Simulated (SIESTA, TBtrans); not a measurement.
# Transport through 9 atomic layers of Ge(001), Ge-terminated, between Pd(100) leads (relaxed at zero bias, lead layers held), part 2 of 3

A study of how the conductance of 9 atomic layers of Ge(001), Ge-terminated, between Pd(100) leads (relaxed at zero bias, lead layers held) changes with the level of theory. The current runs along the third cell vector; the first and last atoms are layers of the leads.

SIESTA 5.4.2 and TBtrans 5.4.2; PBE, numerical atomic orbitals (DZP), PseudoDojo norm-conserving files converted to PSML; other levels are named step by step (the session's first sound run).

So far. Step 2 (Relaxing the channel): The path lists 6 of the run's 7 geometries; the energy of the last one is missing from the table. From the first geometry to the last the energy changes by -0.585 eV. Step 3 (One principal layer of the lead): SIESTA lists orbital radii in bohr. The longest on the lead's atoms, 7.50 bohr, is 3.97 Å, so two such orbitals overlap up to 7.94 Å; the nearest atoms of layers two apart are 10.05 Å apart.

In doubt: a PseudoDojo file used here is known to give poor structures and forces, which bears on pressures, cells, forces and phonons.

## Step 4: Self-consistent junction, 0 V, case PBE, DZP, periodic

This step: PBE, numerical atomic orbitals (DZP), PseudoDojo norm-conserving files converted to PSML; periodic run of the junction (SIESTA 5.4.2).

System of this step: 9 atomic layers of Ge(001), Ge-terminated, between Pd(100) leads as built, then relaxed. The cell holds 35 atoms: 26 Pd and 9 Ge. Its edges and angles: a = 3.940 Å, b = 3.940 Å, c = 39.103 Å, α = 90.0°, β = 90.0°, γ = 90.0°. Regions: left electrode layer, 8 atoms (8 Pd); scattering region, 19 atoms (10 Pd and 9 Ge); right electrode layer, 8 atoms (8 Pd). The structure's axis is c.

The junction runs as a periodic cell, and its Hamiltonian is saved for the transmission.

DEV.fdf

```
SystemLabel DEV
NumberOfAtoms 35
NumberOfSpecies 2
%block ChemicalSpeciesLabel
  1 46 Pd
  2 32 Ge
%endblock ChemicalSpeciesLabel
LatticeConstant 1.0 Ang
%block LatticeVectors
  3.940000 0.000000 0.000000
  0.000000 3.940000 0.000000
  0.000000 0.000000 39.102839
%endblock LatticeVectors
AtomicCoordinatesFormat Ang
%block AtomicCoordinatesAndAtomicSpecies
  0.000000 0.000000 0.985000 1
  1.970000 1.970000 0.985000 1
  1.970000 0.000000 2.955000 1
  0.000000 1.970000 2.955000 1
  0.000000 0.000000 4.925000 1
  1.970000 1.970000 4.925000 1
  1.970000 0.000000 6.895000 1
  0.000000 1.970000 6.895000 1
  -0.000000 -0.000000 8.880189 1
  1.970000 1.970000 8.861121 1
  1.970000 0.000000 10.833040 1
  -0.000000 1.970000 10.913089 1
  -0.000000 -0.000000 12.443626 2
  1.970000 -0.000000 14.131383 2
  1.970000 1.970000 15.607892 2
  -0.000000 1.970000 17.104482 2
  -0.000000 0.000000 18.566730 2
  1.970000 0.000000 20.028501 2
  1.970000 1.970000 21.525251 2
  0.000000 1.970000 23.001742 2
  -0.000000 -0.000000 24.689595 2
  1.970000 0.000000 26.220535 1
  -0.000000 1.970000 26.299346 1
  -0.000000 -0.000000 28.253820 1
  1.970000 1.970000 28.273118 1
  1.970000 -0.000000 30.244956 1
  0.000000 1.970000 30.230237 1
  0.000000 0.000000 32.207839 1
  1.970000 1.970000 32.207839 1
  1.970000 0.000000 34.177839 1
  0.000000 1.970000 34.177839 1
  0.000000 0.000000 36.147839 1
  1.970000 1.970000 36.147839 1
  1.970000 0.000000 38.117839 1
  0.000000 1.970000 38.117839 1
%endblock AtomicCoordinatesAndAtomicSpecies
XC.Functional GGA
XC.Authors PBE
PAO.BasisSize DZP
PAO.EnergyShift 0.01 Ry
PAO.SplitNorm 0.15
Mesh.Cutoff 300 Ry
ElectronicTemperature 300 K
Spin non-polarized
MaxSCFIterations 200
SCF.MustConverge true
SCF.DM.Tolerance 0.0001
SCF.H.Tolerance 0.001 eV
SCF.Mixer.Method Pulay
SCF.Mixer.Weight 0.05
SCF.Mixer.History 10
WriteMullikenPop 1
%block kgrid.MonkhorstPack
  8 0 0 0.0
  0 8 0 0.0
  0 0 2 0.0
%endblock kgrid.MonkhorstPack
%block TS.Elecs
  Left
  Right
%endblock TS.Elecs
%block TS.Elec.Left
  HS ELEC.TSHS
  DM-init bulk
  chemical-potential Left
  semi-inf-direction -A3
  electrode-position 1
  bulk true
  Eta 0.0001 eV
  Out-of-core false
  tbt.Out-of-core false
%endblock TS.Elec.Left
%block TS.Elec.Right
  HS ELEC.TSHS
  DM-init bulk
  chemical-potential Right
  semi-inf-direction +A3
  electrode-position end -1
  bulk true
  Eta 0.0001 eV
  Out-of-core false
  tbt.Out-of-core false
%endblock TS.Elec.Right
%block TS.ChemPots
  Left
  Right
%endblock TS.ChemPots
%block TS.ChemPot.Left
  mu V/2
  contour.eq
    begin
      C-Left
      T-Left
    end
%endblock TS.ChemPot.Left
%block TS.Contour.C-Left
  part circle
  from -110.0 eV + V/2 to -10 kT + V/2
  points 40
  method g-legendre
%endblock TS.Contour.C-Left
%block TS.Contour.T-Left
  part tail
  from prev to inf
  points 10
  method g-fermi
%endblock TS.Contour.T-Left
%block TS.ChemPot.Right
  mu -V/2
  contour.eq
    begin
      C-Right
      T-Right
    end
%endblock TS.ChemPot.Right
%block TS.Contour.C-Right
  part circle
  from -110.0 eV - V/2 to -10 kT - V/2
  points 40
  method g-legendre
%endblock TS.Contour.C-Right
%block TS.Contour.T-Right
  part tail
  from prev to inf
  points 10
  method g-fermi
%endblock TS.Contour.T-Right
TS.Elecs.Neglect.Principal true
TS.Contours.Eq.Pole 2.5 eV
%block TS.Contours.nEq
  neq
%endblock TS.Contours.nEq
%block TS.Contour.nEq.neq
  part line
  from -|V|/2 - 5 kT to |V|/2 + 5 kT
  delta 0.02 eV
  method mid-rule
%endblock TS.Contour.nEq.neq
Diag.ParallelOverK true
SaveElectrostaticPotential true
DM.UseSaveDM true
SolutionMethod diagon
TS.HS.Save true
```

On the command line:

```
$ OMP_NUM_THREADS=1 mpirun -n 4 siesta DEV.fdf > periodic.scf0.out
```

What it wrote:

```text
[set-up: chosen lines alone; mixer, timer, moment and ruler lines and repeats of a warning are left out throughout]
                           *  WELCOME TO SIESTA  *
reinit: Reading from file DEV.fdf
reinit: System Label: DEV
Semicore shell(s) with  8 electrons included in the valence for Pd
Semicore shell(s) with 10 electrons included in the valence for Ge
# WARNING: This information might be incomplete!
siesta: System type = bulk
initatomlists: Number of atoms, orbitals, and projectors:     35   656   630
redata: Spin configuration                          = none
redata: Mesh Cutoff                                 =   300.0000 Ry
redata: Max. number of SCF Iter                     =      200
Total number of electrons:   594.000000
siesta: k-grid: Number of k-points = 77
Attempting to read DM from file... Failed...
InitMesh: MESH = 48 x 48 x 432 = 995328
InitMesh: Mesh cutoff (required, used) =   300.000   337.328 Ry
[...]
iscf     Eharris(eV)        E_KS(eV)     FreeEng(eV)     dDmax    Ef(eV) dHmax(eV)
   scf:    1  -117054.770241  -117518.148946  -117518.273001  0.966798 -4.776273 94.725431
   scf:    2   -42032.272872   -93688.826777   -93688.912492  1.021669 -2.598756**********
   scf:    3  -111979.628800  -117264.742039  -117264.836377  0.990540 -4.310435140.971701
   scf:    4  -117730.238733  -117687.867292  -117687.988339  0.195072 -4.631014 15.742067
   scf:    5  -117688.699856  -117688.309018  -117688.430108  0.001704 -4.631321 15.480049
   scf:    6  -117684.580931  -117686.776671  -117686.896575  0.015870 -4.625498 17.088475
   scf:    7  -117690.548023  -117692.944992  -117693.069684  0.086978 -4.694418  8.868770
   scf:    8  -117694.297472  -117694.124745  -117694.249637  0.018806 -4.716741  7.432520
   scf:    9  -117695.269357  -117695.123900  -117695.249031  0.020251 -4.744269  4.945306
   scf:   10  -117694.703002  -117696.183382  -117696.312154  0.069769 -4.899691  6.701561
   scf:   11  -117697.313553  -117696.976970  -117697.104797  0.015803 -4.943635  2.033281
   scf:   12  -117697.072500  -117697.059970  -117697.187641  0.007769 -4.959415  0.619861
   scf:   13  -117697.039514  -117697.061381  -117697.189553  0.010809 -4.966995  1.037323
   scf:   14  -117697.080832  -117697.073327  -117697.201758  0.003754 -4.966172  0.722953
   scf:   15  -117697.086416  -117697.085519  -117697.214796  0.010918 -4.963754  0.243617
   scf:   16  -117697.087486  -117697.087829  -117697.217602  0.005808 -4.964108  0.143544
   scf:   17  -117697.088168  -117697.088185  -117697.218095  0.001897 -4.963626  0.089452
   scf:   18  -117697.088194  -117697.088250  -117697.218253  0.000848 -4.964025  0.059202
   scf:   19  -117697.088296  -117697.088305  -117697.218366  0.000649 -4.963707  0.035534
   scf:   20  -117697.088238  -117697.088306  -117697.218379  0.000139 -4.963930  0.041885
   scf:   21  -117697.088400  -117697.088382  -117697.218501  0.000374 -4.963736  0.024229
   scf:   22  -117697.088373  -117697.088390  -117697.218570  0.000458 -4.963225  0.024744
   scf:   23  -117697.088334  -117697.088373  -117697.218578  0.000318 -4.963288  0.016330
   scf:   24  -117697.088375  -117697.088376  -117697.218602  0.000211 -4.963111  0.008703
   scf:   25  -117697.088363  -117697.088371  -117697.218608  0.000100 -4.963019  0.010964
   scf:   26  -117697.088330  -117697.088352  -117697.218617  0.000147 -4.962896  0.009585
   scf:   27  -117697.088342  -117697.088349  -117697.218624  0.000157 -4.962834  0.004918
   scf:   28  -117697.088324  -117697.088337  -117697.218626  0.000123 -4.962788  0.002869
   scf:   29  -117697.088318  -117697.088328  -117697.218626  0.000049 -4.962713  0.003452
   scf:   30  -117697.088319  -117697.088323  -117697.218627  0.000039 -4.962699  0.002368
   scf:   31  -117697.088318  -117697.088321  -117697.218627  0.000068 -4.962656  0.001496
   scf:   32  -117697.088307  -117697.088314  -117697.218627  0.000046 -4.962596  0.001010
   scf:   33  -117697.088300  -117697.088307  -117697.218628  0.000101 -4.962523  0.000493
   scf:   34  -117697.088303  -117697.088305  -117697.218628  0.000040 -4.962500  0.000433
SCF Convergence by DM+H criterion
max |DM_out - DM_in|         :     0.0000396063
max |H_out - H_in|      (eV) :     0.0004331514
SCF cycle converged after 34 iterations
[...]
siesta: E_KS(eV) =          -117697.0883
[...]
Max    0.336735    constrained
[...]
siesta: Final energy (eV):
siesta:  Band Struct. =  -18121.677528
siesta:       Kinetic =   48550.540449
siesta:       Hartree =  144476.367112
siesta:         Edftu =       0.000000
siesta:       Eso     =       0.000000
siesta:    Ext. field =       0.000000
siesta:         Exch. =  -19176.513933
siesta:         Corr. =   -1129.882347
siesta:     Bulk bias =       0.000000
siesta:   Exch.-corr. =  -20306.396280
siesta:  Ion-electron = -339687.257531
siesta:       Ion-ion =   49269.657944
siesta:       Ekinion =       0.000000
siesta: D3 dispersion =       0.000000
siesta:         Total = -117697.088305
siesta:         Fermi =      -4.962500
[...]
WARNING: BASIS_ENTHALPY and BASIS_HARRIS_ENTHALPY files are deprecated. They will be removed in future releases.
[...]
Job completed
Job completed
```

The job ended after 15 min (4 MPI ranks of Arm Neoverse V1, shared host; peak memory 1.7 GiB).

This step gave:

| Property | Result |
| --- | --- |
| free energy | -117697.2186 eV |
| Fermi energy | -4.963 eV |
| orbitals | 656 |
| lead step | 0.01042 eV |

This run is periodic; the leads' self-energies come in only at the next step. Counted from each run's Fermi level, the end layer's on-site energies lie 0.010 eV from those of the bulk electrode, a small step on average. The largest force on an atom between the electrode layers is 0.34 eV/Å.

## Step 5: T(E) at 0 V, case PBE, DZP, periodic

This step: PBE, numerical atomic orbitals (DZP), PseudoDojo norm-conserving files converted to PSML; Hamiltonian of the periodic cell between leads' self-energies (TBtrans 5.4.2).

With the Hamiltonian fixed, the transmission follows on an energy grid along the real axis; no further self-consistency is needed.

TBT.fdf

```
TS.Voltage 0 eV
TBT.HS DEV.TSHS
%block TBT.k
  14 0 0 0.0
  0 14 0 0.0
  0 0 1 0.0
%endblock TBT.k
%block TBT.Contour.line
  from -1.02 eV to 1.02 eV
  delta 0.04 eV
  method mid-rule
%endblock TBT.Contour.line
TBT.T.Bulk true
TBT.DOS.Gf true
TBT.T.Eig 0
TBT.Elecs.Eta 0.0001 eV
%include DEV.fdf
```

On the command line:

```
$ OMP_NUM_THREADS=1 mpirun -n 4 tbtrans TBT.fdf > periodic.tbt0.out
```

What it wrote:

```text
[set-up: chosen lines alone; mixer, timer, moment and ruler lines and repeats of a warning are left out throughout]
                           *  WELCOME TO TBtrans  *
reinit: Reading from file TBT.fdf
reinit: System Label: DEV
tbt: Number of transport k-points = 100
tbt: Electronic temperature (reference)             =  300.0000 K
tbt: No applied bias
tbt:           >> Electrodes <<
tbt: >> Left
tbt:   Chemical shift                               =    0.000000 eV
tbt:   Electronic temperature                       =  300.000000 K
tbt:   Electrode self-energy imaginary Eta          =  0.1000E-03 eV
tbt: >> Right
tbt:   Chemical shift                               =    0.000000 eV
tbt:   Electronic temperature                       =  300.000000 K
tbt:   Electrode self-energy imaginary Eta          =  0.1000E-03 eV
ts:              >> TBtrans contour <<
 Left principal cell is perfect!
 Right principal cell is perfect!
Region (19): [A]-device
  [ 9 -- 27 ]
  [ 1 -- 8 ]
  [ 9 -- 14 ]
  [ 28 -- 35 ]
  [ 21 -- 27 ]
Region (4): [TRI] device region
tbt: [memory] sum of electrode and sparse: 15.830 MB
tbt: Estimated file size of DEV.TBT.nc: 12.831 MB
[...]
Currents (ensure entire Fermi function window):
Left -> Right, V [V] / I [A]:  0.00000     V /  0.00000     A
Left -> Right, V [V] / P [W]:  0.00000     V /  0.00000     W
```

Elapsed: 8.5 min, on 4 MPI ranks; peak memory 0.25 GiB.

This step gave:

* transmission at the Fermi level: 0.2320
* open channels of the lead: 3.163
* conductance: 0.2363 G₀
* conductance per area: 1.18e14 S/m²

One spin. Transmission against energy, zero at the Fermi level:

| energy (eV) | transmission |
| --- | --- |
| -1.000 | 0.333 |
| -0.920 | 0.321 |
| -0.800 | 0.302 |
| -0.720 | 0.290 |
| -0.600 | 0.334 |
| -0.560 | 0.338 |
| -0.520 | 0.333 |
| -0.440 | 0.338 |
| -0.320 | 0.303 |
| -0.280 | 0.329 |
| -0.240 | 0.305 |
| -0.160 | 0.284 |
| -0.040 | 0.238 |
| 0.000 | 0.232 |
| 0.040 | 0.231 |
| 0.160 | 0.196 |
| 0.240 | 0.120 |
| 0.320 | 0.143 |
| 0.400 | 0.162 |
| 0.440 | 0.153 |
| 0.520 | 0.140 |
| 0.600 | 0.177 |
| 0.720 | 0.173 |
| 0.800 | 0.167 |
| 0.880 | 0.222 |
| 0.920 | 0.210 |
| 1.000 | 0.213 |

At the mean Fermi level; k in fractions of b1, b2. Transmission by k, the first 40 of 100 rows:

| k1 | k2 | weight | t |
| --- | --- | --- | --- |
| -0.4286 | 0 | 0.0102 | 0.627 |
| -0.3571 | 0 | 0.0102 | 0.7419 |
| -0.2857 | 0 | 0.0102 | 0.06167 |
| -0.2143 | 0 | 0.0102 | 0.3657 |
| -0.1429 | 0 | 0.0102 | 0.289 |
| -0.07143 | 0 | 0.0102 | 0.7081 |
| 0 | 0 | 0.005102 | 0.7253 |
| 0.5 | 0 | 0.005102 | 0.5583 |
| -0.4286 | 0.07143 | 0.0102 | 0.7124 |
| -0.3571 | 0.07143 | 0.0102 | 0.03612 |
| -0.2857 | 0.07143 | 0.0102 | 0.7346 |
| -0.2143 | 0.07143 | 0.0102 | 0.5252 |
| -0.1429 | 0.07143 | 0.0102 | 0.2236 |
| -0.07143 | 0.07143 | 0.0102 | 1.144 |
| 0 | 0.07143 | 0.0102 | 0.7229 |
| 0.07143 | 0.07143 | 0.0102 | 1.144 |
| 0.1429 | 0.07143 | 0.0102 | 0.2236 |
| 0.2143 | 0.07143 | 0.0102 | 0.5252 |
| 0.2857 | 0.07143 | 0.0102 | 0.7346 |
| 0.3571 | 0.07143 | 0.0102 | 0.03612 |
| 0.4286 | 0.07143 | 0.0102 | 0.7124 |
| 0.5 | 0.07143 | 0.0102 | 0.5974 |
| -0.4286 | 0.1429 | 0.0102 | 0.02624 |
| -0.3571 | 0.1429 | 0.0102 | 0.01052 |
| -0.2857 | 0.1429 | 0.0102 | 0.1116 |
| -0.2143 | 0.1429 | 0.0102 | 0.2616 |
| -0.1429 | 0.1429 | 0.0102 | 0.8 |
| -0.07143 | 0.1429 | 0.0102 | 0.234 |
| 0 | 0.1429 | 0.0102 | 0.299 |
| 0.07143 | 0.1429 | 0.0102 | 0.234 |
| 0.1429 | 0.1429 | 0.0102 | 0.8 |
| 0.2143 | 0.1429 | 0.0102 | 0.2616 |
| 0.2857 | 0.1429 | 0.0102 | 0.1116 |
| 0.3571 | 0.1429 | 0.0102 | 0.01052 |
| 0.4286 | 0.1429 | 0.0102 | 0.02624 |
| 0.5 | 0.1429 | 0.0102 | 0.04038 |
| -0.4286 | 0.2143 | 0.0102 | 2.21e-4 |
| -0.3571 | 0.2143 | 0.0102 | 0.001422 |
| -0.2857 | 0.2143 | 0.0102 | 0.01143 |
| -0.2143 | 0.2143 | 0.0102 | 0.08055 |

Mulliken DOS an atom, one spin over height of the atomic layer and energy from the Fermi level.

Values in states/eV, 22 rows by 14 columns, each cell a mean:
```
 3.5  0.0  0.1  0.1  0.1  0.1  0.1  0.1  0.1  0.1  0.1  0.1  0.1  0.1
 4.2  0.0  0.1  0.1  0.1  0.1  0.1  0.1  0.1  0.1  0.1  0.1  0.1  0.1
 4.8  0.0  0.1  0.1  0.1  0.1  0.1  0.1  0.1  0.1  0.2  0.2  0.1  0.1
 5.4  0.0  0.1  0.1  0.1  0.1  0.0  0.1  0.1  0.1  0.1  0.2  0.1  0.1
11.2  0.0  0.1  0.1  0.1  0.1  0.0  0.1  0.1  0.1  0.1  0.2  0.2  0.1
 7.8  0.0  0.1  0.1  0.1  0.1  0.0  0.1  0.1  0.1  0.1  0.2  0.2  0.2
 5.7  0.0  0.1  0.1  0.1  0.1  0.0  0.1  0.1  0.1  0.1  0.2  0.2  0.1
 6.0  0.0  0.1  0.1  0.1  0.1  0.0  0.1  0.1  0.1  0.1  0.2  0.1  0.1
 7.3  0.0  0.1  0.1  0.1  0.1  0.0  0.1  0.1  0.1  0.1  0.2  0.7  0.3
 9.1  0.0  0.1  0.2  0.1  0.1  0.0  0.1  0.1  0.2  0.1  0.2  0.5  0.6
12.0  0.0  0.1  0.2  0.1  0.1  0.1  0.1  0.1  0.2  0.1  0.3  0.8  1.2
14.5  0.0  0.1  0.2  0.1  0.1  0.1  0.1  0.1  0.2  0.1  0.5  1.0  1.5
 9.8  0.0  0.1  0.1  0.1  0.1  0.1  0.1  0.1  0.2  0.1  0.5  1.3  1.9
15.1  0.0  0.1  0.2  0.1  0.1  0.1  0.1  0.1  0.2  0.1  0.6  1.2  1.5
11.2  0.1  0.1  0.2  0.1  0.1  0.1  0.1  0.1  0.2  0.1  0.6  1.2  1.2
14.2  0.0  0.1  0.2  0.1  0.1  0.1  0.1  0.1  0.2  0.1  0.7  1.2  1.2
14.1  0.0  0.1  0.2  0.1  0.1  0.1  0.1  0.1  0.2  0.1  0.6  1.1  0.9
11.0  0.2  0.1  0.3  0.2  0.1  0.2  0.1  0.2  0.3  0.1  0.7  1.1  0.8
 9.0  0.3  0.1  0.2  0.1  0.1  0.1  0.1  0.1  0.2  0.1  0.6  1.1  0.8
 5.9  0.5  0.1  0.2  0.1  0.1  0.1  0.1  0.1  0.2  0.1  0.7  1.1  0.9
 2.9  0.6  0.1  0.2  0.1  0.1  0.1  0.1  0.1  0.2  0.1  0.7  1.0  0.8
 3.6  0.7  0.1  0.2  0.2  0.1  0.1  0.1  0.2  0.2  0.2  0.8  1.1  0.9
```
Columns: height of the atomic layer (Å) from 8.87 to 30.2 (not evenly spaced); rows upwards: energy from the Fermi level (eV) from -1 to 1.

One spin. Table of open channels of the lead by energy, zero at the Fermi level:

energy (eV), open channels of the lead and a bar from the least value:
```
   -1.000       4.45 ###########################
   -0.960       4.53 ############################
   -0.880       4.36 ##########################
   -0.840       4.28 ##########################
   -0.800       4.30 ##########################
   -0.720       4.36 ##########################
   -0.680       4.30 ##########################
   -0.640       4.51 ############################
   -0.560       4.42 ###########################
   -0.520       4.45 ###########################
   -0.440       4.55 ############################
   -0.400       4.77 ##############################
   -0.360       4.65 #############################
   -0.280       4.79 ##############################
   -0.240       4.61 ############################
   -0.200       4.65 #############################
   -0.120       4.61 ############################
   -0.080       4.26 ##########################
   -0.040       3.65 #####################
    0.000       3.16 ################
    0.040       2.69 #############
    0.080       2.27 #########
    0.120       1.98 #######
    0.200       1.68 ####
    0.240       1.47 ##
    0.280       1.19 
    0.360       1.19 
    0.400       1.23 
    0.440       1.31 #
    0.520       1.31 #
    0.560       1.29 #
    0.640       1.33 #
    0.680       1.33 #
    0.720       1.33 #
    0.800       1.33 #
    0.840       1.41 ##
    0.880       1.45 ##
    0.960       1.45 ##
    1.000       1.45 ##
```

One spin; device region. The density of states, device by energy, zero at the Fermi level; read off at these points:

energy (eV), density of states, device (states/eV) and a bar from the least value:
```
   -1.000       14.9 ######
   -0.960       16.7 #######
   -0.880       12.7 ####
   -0.840       13.9 #####
   -0.800       21.1 ###########
   -0.720       19.1 ##########
   -0.680       31.5 ####################
   -0.640       22.8 #############
   -0.560       42.6 ##############################
   -0.520       35.0 #######################
   -0.440       37.3 #########################
   -0.400       36.5 #########################
   -0.360       26.3 ################
   -0.280       36.2 ########################
   -0.240       42.3 ##############################
   -0.200       33.0 ######################
   -0.120       25.6 ###############
   -0.080       28.0 #################
   -0.040       40.7 ############################
    0.000       36.2 ########################
    0.040       27.4 #################
    0.080       26.8 ################
    0.120       21.9 ############
    0.200       19.3 ##########
    0.240       17.4 ########
    0.280       14.3 #####
    0.360       12.6 ####
    0.400       12.5 ####
    0.440       13.1 ####
    0.520       15.7 #######
    0.560       26.4 ################
    0.640       12.1 ###
    0.680       12.1 ###
    0.720       12.1 ###
    0.800       11.0 ##
    0.840       10.5 ##
    0.880        9.7 #
    0.960        8.5 
    1.000        8.2
```

The conductance is 0.236 G0. The layers next to the electrodes carry up to 171 times the density of states of their neighbours, as a mean over the energy window, which a clean join to the bulk electrodes would not give, so these densities of states aren't the junction's own. In two junctions of this kind that were run again with their own Hamiltonian in the electrode layers, the excess vanished and the conductance moved by 4 and 5 % (one of them with a smaller broadening too); single k-points can move more. By hand: With G0 = 2e²/h = 77.48 µS, G = 0.236 × 77.48 µS = 18.3 µS, a resistance of 54.6 kΩ a cell. Per area that is a resistance of 0.00848 Ω µm², or 7.85 fΩ m² once the contact resistance of the lead's 3.189 channels (thermal mean) is taken off.

(Part 2 of 3 ends here.)

[Logs are printed without paths, hosts, clocks, repeated set-up lines and the standing remarks that a program may print on its own settings, such as how far it seeks lower states.]

[Hosts, paths, dates, database ids (printed as entryN), source tags and the programs' standing remarks are cut or masked in the printed files.]

[The hand estimate by Mott's formula is printed only where it lies within 25 % of the full integral.]
